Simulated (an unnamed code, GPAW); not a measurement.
## Screening of a field by 1T-PdSTe monolayer

Wanted: the out-of-plane polarisability of 1T-PdSTe monolayer.

Calculated with GPAW 26.7.0 and the unnamed code; unnamed-code plane waves; layer without images along its normal, relaxation of atoms and in-plane cell, in the first sound run; inputs show where later runs differ.

## 1. The starting structure

The cell holds 3 atoms: 1 Te, 1 Pd and 1 S. Its edges and angles: a = 3.790 Å, b = 3.790 Å, c = 20.391 Å, α = 90.0°, β = 90.0°, γ = 120.0°. Vacuum lies along c.

Coordinates:

```cif
data_structure
_symmetry_space_group_name_H-M 'P 1'
_symmetry_Int_Tables_number 1
_cell_length_a 3.7900
_cell_length_b 3.7900
_cell_length_c 20.3910
_cell_angle_alpha 90.000
_cell_angle_beta 90.000
_cell_angle_gamma 120.000
_cell_volume 253.66
loop_
_atom_site_label
_atom_site_type_symbol
_atom_site_fract_x
_atom_site_fract_y
_atom_site_fract_z
_atom_site_occupancy
Te1 Te 0.66667 0.33333 0.44137 1
Pd2 Pd 0.00000 0.00000 0.51477 1
S3 S 0.33333 0.66667 0.55863 1
```

## 2. Relaxing the atoms

Forces are removed first; all later runs use this geometry.

input.yaml

```yaml
crystal:
  lattice:
    - [3.79, 0.0, 0.0]
    - [-1.895, 3.2822362803, 0.0]
    - [0.0, 0.0, 20.3910125278]
  atoms:
    - { symbol: Te, position: [0.6666666667, 0.3333333333, 0.441370922] }
    - { symbol: Pd, position: [0.0, 0.0, 0.5147652831] }
    - { symbol: S, position: [0.3333333333, 0.6666666667, 0.558629078] }
  periodic: [true, true, false]
kpoints:
  mp_grid: { grid: [9, 9, 1] }
hamiltonian:
  xc: pbe
scf:
  occupations: { method: fermi_dirac, width: 0.05 }
relax:
  f_tol: 0.01
  max_steps: 90
  cell: {}
```

Command:

```sh
$ dft run input.yaml --threads 4 --pin off --max-ram 8192MiB --backend cpu --events-out ev --progress --plain --runs-dir out
```

Numbers of over 12 decimals in the logs are rounded to 6 here.

The log of the run:

```text
Warning: crystal.periodic: the lattice vector that does not repeat stood 0.000° off the slab's normal, 20.391 Å along it as the deck builds it. The run solves the slab on a vector along the normal, 28.582 Å long, with every atom where it was (on the deck's vector they left 18.00 Å outside them, and the widest stretch free of ions among them is 1.50 Å). A fractional position that the run reports is one of the run's ce [...]
crystal.periodic: the lattice vector that does not repeat stood 0.000° off the slab's normal, 20.391 Å along it as the deck builds it. The run solves the slab on a vector along the normal, 28.582 Å long, with every atom where it was (on the deck's vector they left 18.00 Å outside them, and the widest stretch free of ions among them is 1.50 Å). A fractional position that the run reports is one of the run's cell, which [...]
Engine: dft, x86_64-unknown-linux-gnu
Pseudopotentials: kind: paw
Pseudopotential: Te, paw, valence charge 16, recommended cutoff 420 eV (normal), Te.paw
Pseudopotential: Pd, paw, valence charge 18, recommended cutoff 420 eV (normal), Pd.paw
Pseudopotential: S, paw, valence charge 6, recommended cutoff 420 eV (normal), S.paw
Functional definition: PBE
  parameter kappa = 0.804
  parameter beta = 0.066725
  exchange = pbe_x(kappa = kappa, mu = beta*pi^2/3)
  correlation = pbe_c(beta = beta)
Crystal: 3 atoms, lattice volume = 355.551 Å³
Basis set: ecut = 420 eV, 6935 PW (Γ), exchange–correlation on 54×54×384 points (8 copies of the dense FFT grid, shifted against one another)
Bands: 24, of which v1, the nominal top of the filled ones, is band 20 counted from 1 (19 counted from 0)
Symmetry: 6 space group operations
Space group: P3m1 (ITA 156), of the structure as read, at distance tolerance 7.1e-5 Å
k-points: 12 of 81 (time reversal used)
Non-local potential: Te, projectors of the file, l = 0: 2, l = 1: 2, l = 2: 2, l = 3: 2
Non-local potential: Pd, projectors of the file, l = 0: 2, l = 1: 2, l = 2: 2, l = 3: 1
Non-local potential: S, projectors of the file, l = 0: 2, l = 1: 2, l = 2: 2
PAW form: soft (Blöchl's): semilocal exchange-correlation on the pseudo side does not see the compensation charge
PAW one-centre angular grid: Te, 590 points (default); XC on 64 Gauss nodes
PAW one-centre angular grid: Pd, 590 points (default); XC on 64 Gauss nodes
PAW one-centre angular grid: S, 110 points (default); XC on 64 Gauss nodes
Initial density: superposition of atomic densities (neutral atoms: chi_scale 0, normalization atom), corrected by the library's trained network
Initial wavefunctions: pseudopotential atomic-orbital guess
Functional: x = pbe(κ = 0.804, μ = 0.219515), c = pbe(β = 0.066725)
SCF iter   1: F=—  HF=-14855.029863 eV  |F-HF|=—  |Δ(HF+E_count)|=         —  Δρ=2.08e-3  dr2=8.19e-2  ethr=1.77e-3  ⟨swp⟩=16.1  Hψ=2415  notcnv=0
preconditioner: auto → LDOS  [insulator: Δε(μ)=0.259 eV  Ē_g=8.293 eV  σ=0.050 eV  W_gap=0.65  n_scr=16 (ndim 8)  ℏωp=9.2 eV  f_vac=0.780  D(μ)=0.93/eV (n_scr^D=6)  ε∞_Penn≈2.2  β→1.0]
SCF iter   2: F=—  HF=-14855.040198 eV  |F-HF|=—  |Δ(HF+E_count)|=   1.03e-2  Δρ=2.49e-3  dr2=1.72e-1  ethr=2.05e-4  ⟨swp⟩=5.1  Hψ=868  notcnv=0
SCF iter   3: F=—  HF=-14855.024684 eV  |F-HF|=—  |Δ(HF+E_count)|=   1.55e-2  Δρ=5.04e-4  dr2=4.54e-3  ethr=2.05e-4  ⟨swp⟩=3.3  Hψ=432  notcnv=0
SCF iter   4: F=—  HF=-14855.025031 eV  |F-HF|=—  |Δ(HF+E_count)|=   3.47e-4  Δρ=1.99e-4  dr2=2.77e-4  ethr=1.14e-5  ⟨swp⟩=3.3  Hψ=578  notcnv=0
SCF iter   5: F=—  HF=-14855.024992 eV  |F-HF|=—  |Δ(HF+E_count)|=   3.96e-5  Δρ=7.64e-5  dr2=2.21e-5  ethr=6.92e-7  ⟨swp⟩=3.2  Hψ=612  notcnv=0
SCF iter   6: F=—  HF=-14855.025050 eV  |F-HF|=—  |Δ(HF+E_count)|=   5.79e-5  Δρ=5.53e-5  dr2=2.00e-5  ethr=5.51e-8  ⟨swp⟩=2.9  Hψ=587  notcnv=0
SCF iter   7: F=—  HF=-14855.025046 eV  |F-HF|=—  |Δ(HF+E_count)|=   3.35e-6  Δρ=1.06e-5  dr2=8.49e-7  ethr=5.00e-8  ⟨swp⟩=2.0  Hψ=482  notcnv=0
SCF iter   8: F=-14855.025047 eV  HF=-14855.025047 eV  |F-HF|=4.09e-8  |Δ(HF+E_count)|=   3.18e-7  Δρ=2.64e-6  dr2=2.39e-8  ethr=2.50e-10  ⟨swp⟩=5.5  Hψ=1702  notcnv=0
SCF 1 converged in 8 iterations: F = -14855.025047 eV  dr2 = 2.39e-8
  greatest PAW one-centre occupation: 0.999 electrons in one spin orbital (limit 2), on the Pd atom at site 1 (counted from 0), in its partial waves of l = 0
relax step   1: F+E_penalty+E_count = -14855.02504670 eV  Δ(F+E_penalty+E_count) = +0.000e0 eV  max|allowed force component| = 1.983e0 eV/Å  Δτ_max = 0.0000 Å  P = +3.588 N/m  Ω = 355.551 Å³  fix = [c, alpha, beta]  reactions: c +0.000 N/m  (8 SCF iters, dr2 threshold 1.00e-7 eV, accepted)
Crystal: 3 atoms, lattice volume = 353.637 Å³
Basis set: ecut = 420 eV, 6911 PW (Γ), exchange–correlation on 54×54×384 points (8 copies of the dense FFT grid, shifted against one another)
Initial density: handed on by an earlier stage of this run
Initial wavefunctions: those handed on with the density
iter 1 solved again at ethr=2.57e-4 eV; its pass at ethr=3.10e-3 eV (dr2=1.03e-1 eV) is discarded
SCF iter   1: F=—  HF=-14855.311196 eV  |F-HF|=—  |Δ(HF+E_count)|=         —  Δρ=8.11e-3  dr2=9.42e-2  ethr=2.57e-4  ⟨swp⟩=2.2  Hψ=2157  notcnv=0
preconditioner: auto → LDOS  [insulator: Δε(μ)=0.254 eV  Ē_g=7.921 eV  σ=0.050 eV  W_gap=0.85  n_scr=16 (ndim 8)  ℏωp=9.3 eV  f_vac=0.769  D(μ)=0.19/eV (n_scr^D=2)  ε∞_Penn≈2.4  β→1.0]
SCF iter   2: F=—  HF=-14855.316881 eV  |F-HF|=—  |Δ(HF+E_count)|=   5.69e-3  Δρ=4.10e-3  dr2=9.26e-2  ethr=2.36e-4  ⟨swp⟩=3.5  Hψ=646  notcnv=0
SCF iter   3: F=—  HF=-14855.293364 eV  |F-HF|=—  |Δ(HF+E_count)|=   2.35e-2  Δρ=9.19e-4  dr2=9.87e-3  ethr=2.32e-4  ⟨swp⟩=3.3  Hψ=662  notcnv=0
SCF iter   4: F=—  HF=-14855.292864 eV  |F-HF|=—  |Δ(HF+E_count)|=   5.00e-4  Δρ=3.62e-4  dr2=6.80e-4  ethr=2.47e-5  ⟨swp⟩=2.2  Hψ=472  notcnv=0
SCF iter   5: F=—  HF=-14855.292791 eV  |F-HF|=—  |Δ(HF+E_count)|=   7.34e-5  Δρ=7.46e-5  dr2=2.84e-5  ethr=1.70e-6  ⟨swp⟩=3.3  Hψ=634  notcnv=0
SCF iter   6: F=—  HF=-14855.292856 eV  |F-HF|=—  |Δ(HF+E_count)|=   6.54e-5  Δρ=2.99e-5  dr2=3.54e-6  ethr=7.11e-8  ⟨swp⟩=3.3  Hψ=595  notcnv=0
SCF iter   7: F=—  HF=-14855.292856 eV  |F-HF|=—  |Δ(HF+E_count)|=   3.96e-7  Δρ=9.14e-6  dr2=3.35e-7  ethr=8.84e-9  ⟨swp⟩=2.5  Hψ=458  notcnv=0
SCF iter   8: F=-14855.292857 eV  HF=-14855.292857 eV  |F-HF|=9.15e-9  |Δ(HF+E_count)|=   1.68e-7  Δρ=3.00e-6  dr2=3.39e-8  ethr=7.50e-10  ⟨swp⟩=6.8  Hψ=1222  notcnv=0
SCF 2 converged in 8 iterations: F = -14855.292857 eV  dr2 = 3.39e-8
relax step   2: F+E_penalty+E_count = -14855.29285654 eV  Δ(F+E_penalty+E_count) = -2.678e-1 eV  max|allowed force component| = 4.402e-1 eV/Å  Δτ_max = 0.1945 Å  P = -0.490 N/m  Ω = 353.637 Å³  energy of the carried Pulay correction = +7.937e-5 eV  fix = [c, alpha, beta]  reactions: c -0.000 N/m  (8 SCF iters, dr2 threshold 3.00e-7 eV, accepted)
Crystal: 3 atoms, lattice volume = 354.802 Å³
iter 1 solved again at ethr=4.31e-5 eV; its pass at ethr=3.10e-3 eV (dr2=1.72e-2 eV) is discarded
SCF iter   1: F=—  HF=-14855.307535 eV  |F-HF|=—  |Δ(HF+E_count)|=         —  Δρ=2.94e-3  dr2=1.66e-2  ethr=4.31e-5  ⟨swp⟩=2.4  Hψ=1948  notcnv=0
preconditioner: auto → none  [insulator: Δε(μ)=0.455 eV  Ē_g=8.041 eV  σ=0.050 eV  W_gap=0.98  n_scr=16 (ndim 8)  ℏωp=9.2 eV  f_vac=0.773  D(μ)=0.03/eV (n_scr^D=0)  ε∞_Penn≈2.3]
SCF iter   2: F=—  HF=-14855.326742 eV  |F-HF|=—  |Δ(HF+E_count)|=   1.92e-2  Δρ=3.18e-3  dr2=3.10e-1  ethr=4.16e-5  ⟨swp⟩=3.5  Hψ=604  notcnv=0  recentre
SCF iter   3: F=—  HF=-14855.307306 eV  |F-HF|=—  |Δ(HF+E_count)|=   1.94e-2  Δρ=2.38e-3  dr2=1.87e-2  ethr=4.16e-5  ⟨swp⟩=3.8  Hψ=558  notcnv=0
SCF iter   4: F=—  HF=-14855.306216 eV  |F-HF|=—  |Δ(HF+E_count)|=   1.09e-3  Δρ=1.73e-3  dr2=2.48e-3  ethr=4.16e-5  ⟨swp⟩=1.2  Hψ=373  notcnv=0
SCF iter   5: F=—  HF=-14855.306328 eV  |F-HF|=—  |Δ(HF+E_count)|=   1.12e-4  Δρ=1.00e-3  dr2=6.07e-4  ethr=6.21e-6  ⟨swp⟩=2.5  Hψ=410  notcnv=0
SCF iter   6: F=—  HF=-14855.306538 eV  |F-HF|=—  |Δ(HF+E_count)|=   2.10e-4  Δρ=1.78e-4  dr2=3.10e-4  ethr=1.52e-6  ⟨swp⟩=2.8  Hψ=559  notcnv=0
SCF iter   7: F=—  HF=-14855.306513 eV  |F-HF|=—  |Δ(HF+E_count)|=   2.45e-5  Δρ=6.49e-5  dr2=1.54e-5  ethr=7.74e-7  ⟨swp⟩=2.9  Hψ=461  notcnv=0
SCF iter   8: F=—  HF=-14855.306564 eV  |F-HF|=—  |Δ(HF+E_count)|=   5.10e-5  Δρ=4.01e-5  dr2=1.55e-5  ethr=3.85e-8  ⟨swp⟩=3.8  Hψ=687  notcnv=0
SCF iter   9: F=—  HF=-14855.306563 eV  |F-HF|=—  |Δ(HF+E_count)|=   1.58e-6  Δρ=2.26e-5  dr2=5.12e-6  ethr=3.85e-8  ⟨swp⟩=1.2  Hψ=292  notcnv=0
SCF iter  10: F=-14855.306562 eV  HF=-14855.306562 eV  |F-HF|=1.15e-7  |Δ(HF+E_count)|=   5.65e-7  Δρ=3.85e-6  dr2=1.32e-7  ethr=7.50e-10  ⟨swp⟩=6.2  Hψ=1610  notcnv=0
SCF 3 converged in 10 iterations: F = -14855.306562 eV  dr2 = 1.32e-7
relax step   3: F+E_penalty+E_count = -14855.30656218 eV  Δ(F+E_penalty+E_count) = -1.371e-2 eV  max|allowed force component| = 1.806e-1 eV/Å  Δτ_max = 0.0539 Å  P = +0.444 N/m  Ω = 354.802 Å³  energy of the carried Pulay correction = +3.101e-5 eV  fix = [c, alpha, beta]  reactions: c +0.000 N/m  (10 SCF iters, dr2 threshold 3.00e-7 eV, accepted)
[...]
relax step   4: F+E_penalty+E_count = -14855.30857119 eV  Δ(F+E_penalty+E_count) = -2.009e-3 eV  max|allowed force component| = 1.821e-2 eV/Å  Δτ_max = 0.0096 Å  P = +0.106 N/m  Ω = 356.348 Å³  energy of the carried Pulay correction = -3.290e-5 eV  fix = [c, alpha, beta]  reactions: c +0.000 N/m  (9 SCF iters, dr2 threshold 3.00e-7 eV, accepted)
[...]
relax step   5: F+E_penalty+E_count = -14855.30865852 eV  Δ(F+E_penalty+E_count) = -8.733e-5 eV  max|allowed force component| = 8.532e-3 eV/Å  Δτ_max = 0.0025 Å  P = +0.037 N/m  Ω = 357.085 Å³  energy of the carried Pulay correction = -6.330e-5 eV  fix = [c, alpha, beta]  reactions: c +0.000 N/m  (7 SCF iters, dr2 threshold 2.07e-8 eV, accepted)
Initial wavefunctions: pseudopotential atomic-orbital guess (no wavefunctions were taken with the density)
iter 1 solved again at ethr=1.20e-6 eV; its pass at ethr=3.10e-3 eV (dr2=4.79e-4 eV) is discarded
SCF iter   1: F=—  HF=-14855.307938 eV  |F-HF|=—  |Δ(HF+E_count)|=         —  Δρ=3.30e-5  dr2=1.17e-7  ethr=1.20e-6  ⟨swp⟩=4.3  Hψ=3395  notcnv=0
eigensolver tolerance schedule: the retry pair's looser diagonalisation over-reported the residual by 4094.90 of it (diagonalisation noise at an unbounded share of the residual, at the tolerance the schedule requests for it); recorded, not acted on — ethr = c·dr2/N_el stays at c = 1.0e-1
preconditioner: auto → none  [insulator: Δε(μ)=0.431 eV  Ē_g=7.998 eV  σ=0.050 eV  W_gap=0.97  n_scr=16 (ndim 8)  ℏωp=9.2 eV  f_vac=0.773  D(μ)=0.04/eV (n_scr^D=0)  ε∞_Penn≈2.3]
SCF iter   2: F=—  HF=-14855.308439 eV  |F-HF|=—  |Δ(HF+E_count)|=   5.01e-4  Δρ=1.70e-5  dr2=1.67e-7  ethr=2.92e-10  ⟨swp⟩=5.4  Hψ=1030  notcnv=0
SCF iter   3: F=—  HF=-14855.308561 eV  |F-HF|=—  |Δ(HF+E_count)|=   1.22e-4  Δρ=1.21e-5  dr2=3.32e-7  ethr=2.92e-10  ⟨swp⟩=3.7  Hψ=646  notcnv=0
SCF iter   4: F=—  HF=-14855.308644 eV  |F-HF|=—  |Δ(HF+E_count)|=   8.31e-5  Δρ=7.28e-6  dr2=5.46e-7  ethr=2.92e-10  ⟨swp⟩=3.2  Hψ=445  notcnv=0
SCF iter   5: F=—  HF=-14855.308678 eV  |F-HF|=—  |Δ(HF+E_count)|=   3.35e-5  Δρ=4.15e-6  dr2=1.25e-8  ethr=2.92e-10  ⟨swp⟩=2.4  Hψ=358  notcnv=0
SCF iter   6: F=—  HF=-14855.308706 eV  |F-HF|=—  |Δ(HF+E_count)|=   2.86e-5  Δρ=1.57e-6  dr2=1.14e-9  ethr=3.13e-11  ⟨swp⟩=3.5  Hψ=497  notcnv=0
SCF iter   7: F=—  HF=-14855.308715 eV  |F-HF|=—  |Δ(HF+E_count)|=   8.16e-6  Δρ=4.13e-7  dr2=2.77e-10  ethr=2.84e-12  ⟨swp⟩=4.1  Hψ=647  notcnv=0
SCF iter   8: F=—  HF=-14855.308716 eV  |F-HF|=—  |Δ(HF+E_count)|=   1.21e-6  Δρ=1.08e-7  dr2=2.03e-11  ethr=1.00e-12  ⟨swp⟩=3.1  Hψ=413  notcnv=0
SCF iter   9: F=-14855.308716 eV  HF=-14855.308716 eV  |F-HF|=9.82e-10  |Δ(HF+E_count)|=   1.65e-7  Δρ=2.83e-8  dr2=3.11e-12  ethr=1.00e-12  ⟨swp⟩=9.6  Hψ=1822  notcnv=0
SCF 6 converged in 9 iterations: F = -14855.308716 eV  dr2 = 3.11e-12
relax step   6: F+E_penalty+E_count = -14855.30871595 eV  Δ(F+E_penalty+E_count) = -5.743e-5 eV  max|allowed force component| = 8.547e-3 eV/Å  Δτ_max = 0.0000 Å  P = +0.035 N/m  Ω = 357.085 Å³  fix = [c, alpha, beta]  reactions: c +0.000 N/m  stress off target by 3.48e-2 N/m on what of the cell is left free  SCF on the basis re-selected at this cell (its energy is not comparable with the rows above)  (9 SCF iters)
basis re-selected at this cell: Δ(F+E_penalty+E_count) = -5.743e-5 eV, ΔP = -0.002 N/m vs the last step (what re-selecting the basis moved, of the pressure what is left beyond the Pulay correction that the steps carried, after the strain that the cell walked since its last selection, with what the two solves' SCF thresholds leave and, on support functions, any second-order correction that the steps lacked; it is no m [...]
SCF converged after 9 iterations
Free energy (F): -14855.308716 eV
Harris-Foulkes:  -14855.308716 eV  (|F-HF|=9.82e-10)
Internal energy: -14855.308015 eV  (E = F + TS)
E sigma→0 (E₀):  -14855.308365 eV
Entropy (-TS):   -0.000701 eV (-0.234 meV/atom)
Fermi energy:    -5.195317 eV
--- Per-component energies (eV) ---
  E_band       = -1162.199982
  E_kinetic    = 797.540562
  E_local      = -72424.917280  (includes V_loc(G=0)·N_el)
  E_nonlocal   = -65.870042
  E_hartree    = 35822.837342
  E_xc         = -388.931570
  E_vxc        = -401.662611  (∫ρ·V_xc dr)
  E_paw        = -9011.931243  (= ΣΔE_a)
  E_vpaw       = -712.965217  (= ΣTr[D̂ρ^β])
  E_aug_tail   = 0.000021  (compensation charges beyond the density's cutoff)
  E_ewald      = 30415.964197
  E_smearing   = -0.000701  (= −TS)
  E_closure    = -0.000000  (closes the sum)
  Σ components = -14855.308716   (vs F -14855.308716, Δ=0.00e0)
--- Forces (eV/Å), atoms counted from 1 ---
  atom   1  Te     0.00000000     0.00000000     0.00203338
  atom   2  Pd     0.00000000    -0.00000000    -0.00854720
  atom   3  S     -0.00000000    -0.00000000     0.00651405
  max |Σ_I F_I| component: 2.39e-7 eV/Å
--- 2D stress c σ (N/m, compression-positive) ---
        0.034842       0.000000      -0.000000
       -0.000000       0.034842      -0.000000
       -0.000000      -0.000000       0.000000
  P = ½ c Tr σ = 0.0348 N/m
--- Relaxed structure (5 steps of the walk, 5 accepted, 1 SCFs on fresh bases) ---
  F+E_penalty+E_count = -14855.30871595 eV   max|allowed force component| = 8.547e-3 eV/Å   (the final SCF, on the basis selected at the relaxed cell)
  cell:  # Å, volume = 357.0850 Å³
    - [3.798167, 3.022279986237916e-19, 0]
    - [-1.899083, 3.289309, 0]
    - [0, 0, 28.582025]
  atoms:
    - { symbol: Te, position: [0.666667, 0.333333, 0.312738] }
    - { symbol: Pd, position: [-3.1410797269110594e-18, 0, 0.363493] }
    - { symbol: S, position: [0.333333, 0.666667, 0.404434] }
```

Elapsed: 11 s, on 4 threads of Intel Xeon Platinum 8488C (Sapphire Rapids), shared host; peak memory 0.72 GiB; 40 s of CPU time.

Step by step:

```tsv
step	energy less that of the first step (eV)	largest force component (eV/Å)	volume (Å³)
1	0.0000	1.9832	355.55
2	-0.2678	0.4402	353.64
3	-0.2815	0.1806	354.80
4	-0.2835	0.0182	356.35
5	-0.2836	0.0085	357.09
6*	-0.2837	0.0085	357.09
```

Relaxation steps marked * repeat the geometry before them on a plane-wave basis chosen anew for their cell, so energy and pressure can jump there.

Forces are held to the 6 operations that the run works with; a distortion that breaks them can't arise in this run.

```tsv
cell as run	before	after	change
a (Å)	3.790	3.798	+0.2 %
b (Å)	3.790	3.798	+0.2 %
```

The atoms that moved most (Å, along periodic axes as changes of fractional coordinates times the final cell, across vacuum about the mean position):

```tsv
atom	dx	dy	dz	length
S3	0.000	0.000	0.169	0.169
Pd2	0.000	0.000	-0.107	0.107
Te1	0.000	0.000	-0.061	0.061
```

Final coordinates:

```xyz
3
Lattice="3.7982 0.0000 0.0000 -1.8991 3.2893 0.0000 0.0000 0.0000 28.5820" Properties=species:S:1:pos:R:3
Te    1.8991    1.0964    8.9387
Pd    0.0000    0.0000   10.3894
S     0.0000    2.1929   11.5595
```

Numbers from this step:

```yaml
free_energy: -14855.3087 eV
smearing_term_ts: 7.01e-4 eV
gap_by_band_count: 0.4308 eV
symmetry_operations: 6
```

The relaxation lowered the energy of the cell by 0.284 eV.

[end of part 1 of 2]

[Logs are printed without paths, hosts, clocks, repeated set-up lines and the standing remarks that a program may print on its own settings, such as how far it seeks lower states.]

[Hosts, paths, dates, database ids (printed as entryN), source tags and the programs' standing remarks are cut or masked in the printed files.]
